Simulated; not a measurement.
Computed results, one entry a study.

```xyz
20
Lattice="3.232 0.000 0.000 -1.616 2.799 0.000 0.000 0.000 64.573" Properties=species:S:1:pos:R:3 subject="Zr(0001) / 4.25 Å vacuum / Zr(0001) under bias" method="plane-wave DFT, PBE, PAW files; density and current solved under bias between two reservoirs (Landauer), atoms on ideal sites; PAW set soft_1 (and 1 further level or step)" program="unnamed code" settings_of_one_run="cutoff 420 eV, 7×7×1 k-mesh, Fermi-Dirac occupations, smearing width 0.1 eV, left face Zr(0001), right face Zr(0001), gap 4.25 A, plane to plane, PAW set soft 1" cost="2 runs, 36 min in all on 4 threads of Arm Neoverse V2, shared host (the runs of this entry)" notes="The program’s warnings: xc potential rough in thin density." conductance_at_0_v="1.6e14 S/m²" current_density_at_0p3_v="2.95e13 A/m²" current_density_at_0p6_v="3.67e13 A/m²" current_density_at_1_v="8.02e13 A/m²" current_density_at_1p5_v="1.51e14 A/m²" current_density_at_2_v="2.01e14 A/m²" voltage_drop_at_2_v="1.58 V"
Zr    0.000    1.866    7.000
Zr    1.616    0.933    9.573
Zr    0.000    1.866   12.147
Zr    1.616    0.933   14.721
Zr    0.000    1.866   17.294
Zr    1.616    0.933   19.867
Zr    0.000    1.866   22.441
Zr    1.616    0.933   25.014
Zr    0.000    1.866   27.588
Zr    1.616    0.933   30.161
Zr    1.616    0.933   34.411
Zr    0.000    1.866   36.985
Zr    1.616    0.933   39.558
Zr    0.000    1.866   42.132
Zr    1.616    0.933   44.706
Zr    0.000    1.866   47.279
Zr    1.616    0.933   49.853
Zr    0.000    1.866   52.426
Zr    1.616    0.933   55.000
Zr    0.000    1.866   57.573
```

[Logs are printed without paths, hosts, clocks, repeated set-up lines and the standing remarks that a program may print on its own settings, such as how far it seeks lower states.]

[Hosts, paths, dates, database ids (printed as entryN), source tags and the programs' standing remarks are cut or masked in the printed files.]
